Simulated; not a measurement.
**HgSe (model cell, started as layered BN type): phonons and vibrational spectra**

Wanted: phonon frequencies of HgSe (model cell, started as layered BN type) and what follows from them.

Calculated with an electronic-structure code; DFT PBE, scalar-relativistic, plane waves, PAW; PAW set soft_1.

Most raw output is cut from this account.

The structure was built from a prototype and need not be the compound's stable phase.

**1. The structure**

Symmetry: P6_3/mmc, No. 194, hexagonal system. The conventional cell has a = 4.780 Å, b = 4.780 Å, c = 6.900 Å, α = 90.00°, β = 90.00°, γ = 120.00°. Nearest to Hg lie 3 Se at 2.76 Å. Nearest to Se lie 3 Hg at 2.76 Å. Farther neighbours and most contacts between anions are not listed.

**2. Relaxation**

The cell and atoms are relaxed, since residual forces and stress would shift the frequencies.

The input, input.yaml:

```yaml
crystal:
  lattice:
    - [4.78046, 0.0, 0.0]
    - [-2.39023, 4.14, 0.0]
    - [0.0, 0.0, 6.9]
  atoms:
    - { symbol: Hg, position: [0.333333, 0.666667, 0.25] }
    - { symbol: Hg, position: [0.666667, 0.333333, 0.75] }
    - { symbol: Se, position: [0.666667, 0.333333, 0.25] }
    - { symbol: Se, position: [0.333333, 0.666667, 0.75] }
kpoints:
  mp_grid: { grid: [12, 12, 6] }
hamiltonian:
  xc: pbe
  pseudopotentials: { kind: paw, paw: { folder: soft_1 } }
scf:
  occupations: { method: gaussian, width: 0.1 }
output:
  forces: true
  stress: true
  eigenvalues: true
relax:
  adjacent_minimum: "off"
  f_tol: 0.005
  max_steps: 80
  cell: { stress_tol: 0.05 }
```

Started as:

```bash
dft run input.yaml --threads 4 --pin off --max-ram 10240MiB --backend cpu --events-out ev --progress --plain --runs-dir out
```

The job ended after 34 s (4 threads of Arm Neoverse V2, shared host; peak memory 0.68 GiB; 2.2 min of CPU time).

Step by step:

```tsv
step	energy less that of the first step (eV)	largest force component (eV/Å)	pressure (GPa)	volume (Å³)
1	0.0000	0.0000	-3.71	136.56
2	-0.1897	0.0000	1.45	117.37
3	-0.2043	0.0000	-0.36	122.40
4	-0.2058	0.0000	-0.02	121.52
5	-0.2059	0.0000	0.01	121.55
6	-0.2059	0.0000	0.02	121.74
7*	-0.2035	0.0000	0.02	121.74
```

Relaxation steps marked * repeat the geometry before them on a plane-wave basis chosen anew for their cell, so energy and pressure can jump there.

Forces are held to the 24 operations that the run works with; a distortion that breaks them can't arise in this run.

```tsv
conventional cell, symmetrised	before	after	change
a (Å)	4.780	4.583	-4.1 %
b (Å)	4.780	4.583	-4.1 %
c (Å)	6.900	6.693	-3.0 %
volume (Å³/atom)	34.14	30.43	-10.9 %
```

This step gave:

```yaml
pressure: 0.01522 GPa
volume_per_atom: 30.43 Å³
gap_on_the_k_mesh: 0 eV
```

In this step the volume went from 34.14 to 30.43 Å³/atom.

**3. Relaxation**

The relaxation is repeated from its end on the same settings, as a check that it has come to rest.

input.yaml, the sections that differ from step 2:

```yaml
crystal:
  lattice:
    - [4.5828569593, 0.0, 0.0]
    - [-2.2914284797, 3.9688705487, 0.0]
    - [0.0, 0.0, 6.6929850901]
  atoms:
    - { symbol: Hg, position: [0.3333333333, 0.6666666667, 0.25] }
    - { symbol: Hg, position: [0.6666666667, 0.3333333333, 0.75] }
    - { symbol: Se, position: [0.6666666667, 0.3333333333, 0.25] }
    - { symbol: Se, position: [0.3333333333, 0.6666666667, 0.75] }
output:
  forces: true
  stress: true
  eigenvalues: true
  write_density: true
  write_potential: true
  elf: true
  volumetric_format: npy
# kpoints, hamiltonian, scf, relax: as in step 2
```

Wall time 12 s (4 threads); peak memory 0.64 GiB; 47 s of CPU time.

Little changed from the start: no atom moved by 0.005 Å and no cell edge by 0.1 %.

In this step the volume went from 30.43 to 30.43 Å³/atom.

**4. Relaxing to small forces for the phonons**

Phonons need a cell at rest on their own settings, so the relaxation is repeated with tight tolerances on forces and stress on the k mesh and occupations of the first response run.

input.yaml, the sections that differ from step 3:

```yaml
scf:
  occupations: { method: methfessel_paxton, width: 0.2 }
output:
  forces: true
  stress: true
  eigenvalues: true
relax:
  adjacent_minimum: "off"
  f_tol: 0.001
  max_steps: 60
  cell: { stress_tol: 0.01 }
# crystal, kpoints, hamiltonian: as in step 3
```

Run time: 22 s. Hardware: 4 threads; peak memory 0.65 GiB; 84 s of CPU time.

Relaxation path:

```tsv
step	energy less that of the first step (eV)	largest force component (eV/Å)	pressure (GPa)	volume (Å³)
1	0.0000	0.0000	-0.01	121.74
2	0.0000	0.0000	0.01	121.67
3	0.0000	0.0000	-0.01	121.60
4	0.0000	0.0000	0.00	121.60
5*	0.0000	0.0000	0.00	121.60
```

Relaxation steps marked * repeat the geometry before them on a plane-wave basis chosen anew for their cell, so energy and pressure can jump there.

The run keeps the 24 symmetry operations that it works with, so distortions that break them were not tested.

```tsv
conventional cell, symmetrised	before	after	change
a (Å)	4.583	4.584	+0.0 %
b (Å)	4.583	4.584	+0.0 %
c (Å)	6.693	6.682	-0.2 %
volume (Å³/atom)	30.43	30.40	-0.1 %
```

The relaxed structure:

```cif
data_structure
_symmetry_space_group_name_H-M 'P 1'
_symmetry_Int_Tables_number 1
_cell_length_a 4.5842
_cell_length_b 4.5842
_cell_length_c 6.6817
_cell_angle_alpha 90.000
_cell_angle_beta 90.000
_cell_angle_gamma 120.000
_cell_volume 121.60
loop_
_atom_site_label
_atom_site_type_symbol
_atom_site_fract_x
_atom_site_fract_y
_atom_site_fract_z
_atom_site_occupancy
Hg1 Hg 0.33333 0.66667 0.25000 1
Hg2 Hg 0.66667 0.33333 0.75000 1
Se3 Se 0.66667 0.33333 0.25000 1
Se4 Se 0.33333 0.66667 0.75000 1
```

Numbers from this step:

```
pressure        : 4.82e-4 GPa
volume per atom : 30.40 Å³
```

The forces vanish by symmetry and the pressure is 0.000 GPa, within the tolerances set. The cell now holds 30.40 Å³/atom.

**5. Zone-centre response**

The zone centre comes first: it holds the modes that light can see, as far as symmetry allows. No field response is asked, since the mesh shows no gap.

input.yaml, the sections that differ from step 4:

```yaml
crystal:
  lattice:
    - [4.5841897123, 0.0, 0.0]
    - [-2.2920948562, 3.9700247466, 0.0]
    - [0.0, 0.0, 6.681726602]
  atoms:
    - { symbol: Hg, position: [0.3333333333, 0.6666666667, 0.25] }
    - { symbol: Hg, position: [0.6666666667, 0.3333333333, 0.75] }
    - { symbol: Se, position: [0.6666666667, 0.3333333333, 0.25] }
    - { symbol: Se, position: [0.3333333333, 0.6666666667, 0.75] }
output:
  eigenvalues: true
phonons:
  method: dfpt
# kpoints, hamiltonian, scf: as in step 4
# relax: removed
```

Wall time 94 s (4 threads); peak memory 2.4 GiB.

Numbers from this step:

```
sum-rule residual before enforcement                    : 5.61e-5 eV/Å²
point group                                             : 6/mmm
highest optical mode at the zone centre (no LO-TO term) : 137.7 cm⁻¹
lowest optical zone-centre mode                         : -86.29 cm⁻¹
```

Patterns of degenerate modes are one choice out of their space. The modes at Γ (shares of kinetic energy by element, %) (negative means imaginary):

```tsv
mode	frequency (cm⁻¹)	symmetry	Hg %	Se %
1	-86.3	A2u	28	72
2	-25.1	B1g	76	24
3	0.0	acoustic	72	28
4	0.0	acoustic	72	28
5	0.0	acoustic	72	28
6	29.5	E2g	75	25
7	29.5	E2g	75	25
8	41.6	B1g	24	76
9	135.9	E1u	28	72
10	135.9	E1u	28	72
11	137.7	E2g	25	75
12	137.7	E2g	25	75
```

Displacements in mode 1 (-86.3 cm⁻¹), the largest set to 1:
```
Hg1  0.00  0.00 -0.39
Hg2  0.00  0.00 -0.39
Se3  0.00  0.00  1.00
Se4  0.00  0.00  1.00
```

Displacements in mode 8 (41.6 cm⁻¹), the largest set to 1:
```
Hg1  0.00  0.00  0.35
Hg2  0.00  0.00 -0.35
Se3  0.00  0.00  1.00
Se4  0.00  0.00 -1.00
```

Before it was imposed, the acoustic sum rule was missed by 5.6e-5 eV/Å². Small misses are needed for a sound result but don't prove that mesh and cutoff are converged. The lowest optical mode is imaginary, 86.3i cm⁻¹, so the energy falls along it.

**6. The dispersion**

Stability and thermal properties need the whole zone. Linear response on a 3×3×2 q mesh gives force constants as far as a supercell of that size would.

input.yaml, as its differences from that of step 5:

```diff
@@ -21 +21,9 @@
   method: dfpt
+  qmesh: [3, 3, 2]
+  temperatures: { t_max: 1000, t_step: 50 }
+  qpath:
+    path:
+      - [[0.0, 0.0, 0.0], [0.5, 0.0, 0.0], [0.33333333, 0.33333333, 0.0], [0.0, 0.0, 0.0], [0.0, 0.0, 0.5], [0.5, 0.0, 0.5], [0.33333333, 0.33333333, 0.5], [0.0, 0.0, 0.5]]
+      - [[0.5, 0.0, 0.5], [0.5, 0.0, 0.0]]
+      - [[0.33333333, 0.33333333, 0.5], [0.33333333, 0.33333333, 0.0]]
+    npoints: 10
```

It took 12 min on 4 threads; peak memory 3.4 GiB.

This step gave:

* sum-rule residual before enforcement: 5.63e-5 eV/Å²
* lowest frequency on the path: -86.29 cm⁻¹
* highest frequency on the path or at a solved wavevector: 194.3 cm⁻¹
* lowest mode on the q mesh (acoustic modes at Γ apart): -86.29 cm⁻¹

Frequencies (cm⁻¹) solved at each irreducible wavevector; negative means imaginary. Frequencies by wavevector, by row:

```tsv
q in reciprocal lattice units	star	mode 1	mode 2	mode 3	mode 4	mode 10	mode 11	mode 12
0 0 0	1	-86.3	-25.1	0	0	135.9	137.7	137.7
0 0 -0.5	1	-2.8	-2.8	21.7	21.7	136.7	136.7	136.7
0 0.3333 0	6	-73.8	-19.7	12	25.2	167.7	170.2	172.6
0 0.3333 -0.5	6	-40.8	-40.8	17.2	17.2	166.1	169.9	169.9
0.3333 0.3333 0	2	-51.6	-51.6	9.8	28.6	161	182.7	194.3
0.3333 0.3333 -0.5	2	-51.9	-51.9	17.9	17.9	160.5	189.3	189.3
```

Interpolated from a 3×3×2 q mesh. Phonon branches along the path, in cm⁻¹:

```tsv
point	branch 1	branch 2	branch 3	branch 4	branch 9	branch 10	branch 11	branch 12
Γ	-86	-25	0	0	136	136	138	138
halfway	-79	-10	11	20	154	160	161	164
M	-65	-37	11	30	167	173	178	179
halfway	-61	-41	10	29	163	167	179	190
K	-52	-52	10	29	161	161	183	194
halfway	-77	-13	13	23	160	160	164	172
Γ	-86	-25	0	0	136	136	138	138
halfway	-66	12	12	12	136	136	137	137
A	-3	-3	22	22	137	137	137	137
halfway	-32	-32	20	20	158	158	162	162
L	-48	-48	14	14	173	173	175	175
halfway	-50	-50	16	16	164	164	185	185
H	-52	-52	18	18	160	160	189	189
halfway	-37	-37	16	16	160	160	168	168
A	-3	-3	22	22	137	137	137	137
jump to L	-48	-48	14	14	173	173	175	175
halfway	-59	-37	15	21	169	174	176	178
M	-65	-37	11	30	167	173	178	179
jump to H	-52	-52	18	18	160	160	189	189
halfway	-51	-51	15	24	161	161	185	193
K	-52	-52	10	29	161	161	183	194
```

Tetrahedra on a 18×18×10 mesh, mean over bins of 5 cm-1. Interpolated from a 3×3×2 q mesh. Phonon density of states against wavenumber; read off at these points:

```tsv
wavenumber (cm⁻¹)	phonon density of states (1/cm⁻¹/cell)
-88	3.0e-4
-72	0.0178
-62	0.0373
-48	0.0316
-32	0.0244
-22	0.0145
-8	0.0115
8	0.0185
18	0.183
28	0.252
32	0.0704
48	0.0137
58	0.0160
72	0.0249
88	0.0588
92	0.129
98	0.00311
112	0
128	0
138	0.0162
152	0.0465
162	0.204
168	0.120
178	0.0815
192	0.0139
```

The partial phonon density of states has structure finer than the step of the table below, so its rows give means over 10 cm⁻¹, whole bins alone (the curve runs from -96.3 to 210 cm⁻¹). Peaks (cm⁻¹: height): Hg 17.4: 0.153, 29.0: 0.154, 92.6: 0.108, 163.9: 0.0200; Se -55.8: 0.0346, 29.0: 0.0687, 163.9: 0.170.

Phonopy on the run's constants, 15x15x9 mesh, Gaussian sigma 2.2 cm-1. Interpolated from a 3×3×2 q mesh. Table of partial phonon density of states by wavenumber; means over each step; values in 1/cm⁻¹/cell:

```tsv
wavenumber (cm⁻¹)	Hg	Se
-90	2.2e-4	5.4e-4
-80	0.00278	0.00675
-70	0.00701	0.0164
-60	0.00883	0.0261
-50	0.00463	0.0291
-40	0.00733	0.0250
-30	0.00775	0.0142
-20	0.00814	0.00622
-10	0.00955	0.00321
0	0.00382	7.3e-4
10	0.0667	0.0115
20	0.138	0.0370
30	0.104	0.0503
40	0.00882	0.0105
50	0.0107	0.00355
60	0.0144	0.00292
70	0.0199	0.00307
80	0.0316	0.00320
90	0.0775	0.00293
100	0.0141	2.8e-4
110	0	0
120	0	0
130	2.5e-4	6.9e-4
140	0.00595	0.0182
150	0.00908	0.0335
160	0.0154	0.109
170	0.0120	0.0992
180	0.00767	0.0622
190	0.00310	0.0232
200	1.0e-4	7.6e-4
```

Symmetry leaves 6 wavevectors to solve. The lowest mode among them, the acoustic zeros apart, lies at Γ and is imaginary, 86.3i cm⁻¹, so the energy falls along it.

**7. Isotope substitution**

An isotope changes the mass and not the force constants, so no new electronic calculation is needed; the shifts show which modes move this element.

The same force constants with the mass of Se changed from 78.971 to 81.917 u (phonopy, no LO-TO term). Both lists are sorted by frequency; levels can cross, so a row need not hold one and the same mode. Modes under 3 cm⁻¹ are left out. Isotope shifts, by row, the first 40 of 43 rows:

```tsv
q	rank	natural mass (cm⁻¹)	changed mass (cm⁻¹)
0 0 0	1	-86.29	-85.17
0 0 0	2	-25.1	-24.99
0 0 0	6	29.52	29.39
0 0 0	7	29.52	29.39
0 0 0	8	41.56	40.99
0 0 0	9	135.9	134.1
0 0 0	10	135.9	134.1
0 0 0	11	137.7	135.8
0 0 0	12	137.7	135.8
0 0 -0.5	3	21.66	21.56
0 0 -0.5	4	21.66	21.56
0 0 -0.5	5	21.66	21.56
0 0 -0.5	6	21.66	21.56
0 0 -0.5	7	37.88	37.31
0 0 -0.5	8	37.88	37.31
0 0 -0.5	9	136.7	134.9
0 0 -0.5	10	136.7	134.9
0 0 -0.5	11	136.7	134.9
0 0 -0.5	12	136.7	134.9
0 0.3333 0	1	-73.78	-72.86
0 0.3333 0	2	-19.67	-19.6
0 0.3333 0	3	11.97	11.93
0 0.3333 0	4	25.22	25.07
0 0.3333 0	5	29.61	29.17
0 0.3333 0	6	30.13	30.04
0 0.3333 0	7	76.22	76.05
0 0.3333 0	8	79.97	79.85
0 0.3333 0	9	161.2	158.8
0 0.3333 0	10	167.7	165
0 0.3333 0	11	170.2	167.6
0 0.3333 0	12	172.6	169.8
0 0.3333 -0.5	1	-40.8	-40.13
0 0.3333 -0.5	2	-40.8	-40.13
0 0.3333 -0.5	3	17.23	17.2
0 0.3333 -0.5	4	17.23	17.2
0 0.3333 -0.5	5	23.82	23.74
0 0.3333 -0.5	6	23.82	23.74
0 0.3333 -0.5	7	81.1	80.96
0 0.3333 -0.5	8	81.1	80.96
0 0.3333 -0.5	9	166.1	163.7
```

A mode of this element alone would shift by -1.81 %. The highest zone-centre frequency without the field goes from 137.7 to 135.8 cm⁻¹ (-1.4 %).

**8. Results**

```json
{
  "space group after relaxation (within 0.01 Å)": "P6_3/mmc",
  "volume per atom": "30.4 Å³",
  "electronic character": "no gap on this mesh",
  "highest optical mode at the zone centre (no LO-TO term)": "138 cm⁻¹",
  "lowest optical zone-centre mode": "-86.3 cm⁻¹",
  "lowest mode on the q mesh (acoustic modes at Γ apart)": "-86.3 cm⁻¹",
  "highest frequency on the path or at a solved wavevector": "194 cm⁻¹",
  "imaginary modes on the 3×3×2 q mesh": "yes"
}
```

**Reading.** Modes are clearly imaginary (beyond 10i cm⁻¹) at 5 of the 6 irreducible wavevectors, most at Γ (86.3i cm⁻¹), so this structure is not a minimum of the energy. The optical modes at Γ span -86 to 138 cm⁻¹ (negative means imaginary). The highest mode in this list at Γ, 137.7 cm⁻¹, is mostly motion of Se (75 % of the kinetic energy). With no gap, or one that is small against the smearing, the frequencies hang on the k mesh and the smearing, most of all near Kohn anomalies. A semilocal functional can close a gap that the real compound would have, so the metallic treatment may be an artefact of the level. Spin-orbit coupling is left out, which can matter for the heavy elements here. The starting cell was built on a prototype and not taken from a measurement, so the phase need not exist. These are harmonic frequencies at zero temperature: anharmonic shifts, linewidths and thermal expansion are left out.

[Logs are printed without paths, hosts, clocks, repeated set-up lines and the standing remarks that a program may print on its own settings, such as how far it seeks lower states.]

[Hosts, paths, dates, database ids (printed as entryN), source tags and the programs' standing remarks are cut or masked in the printed files.]
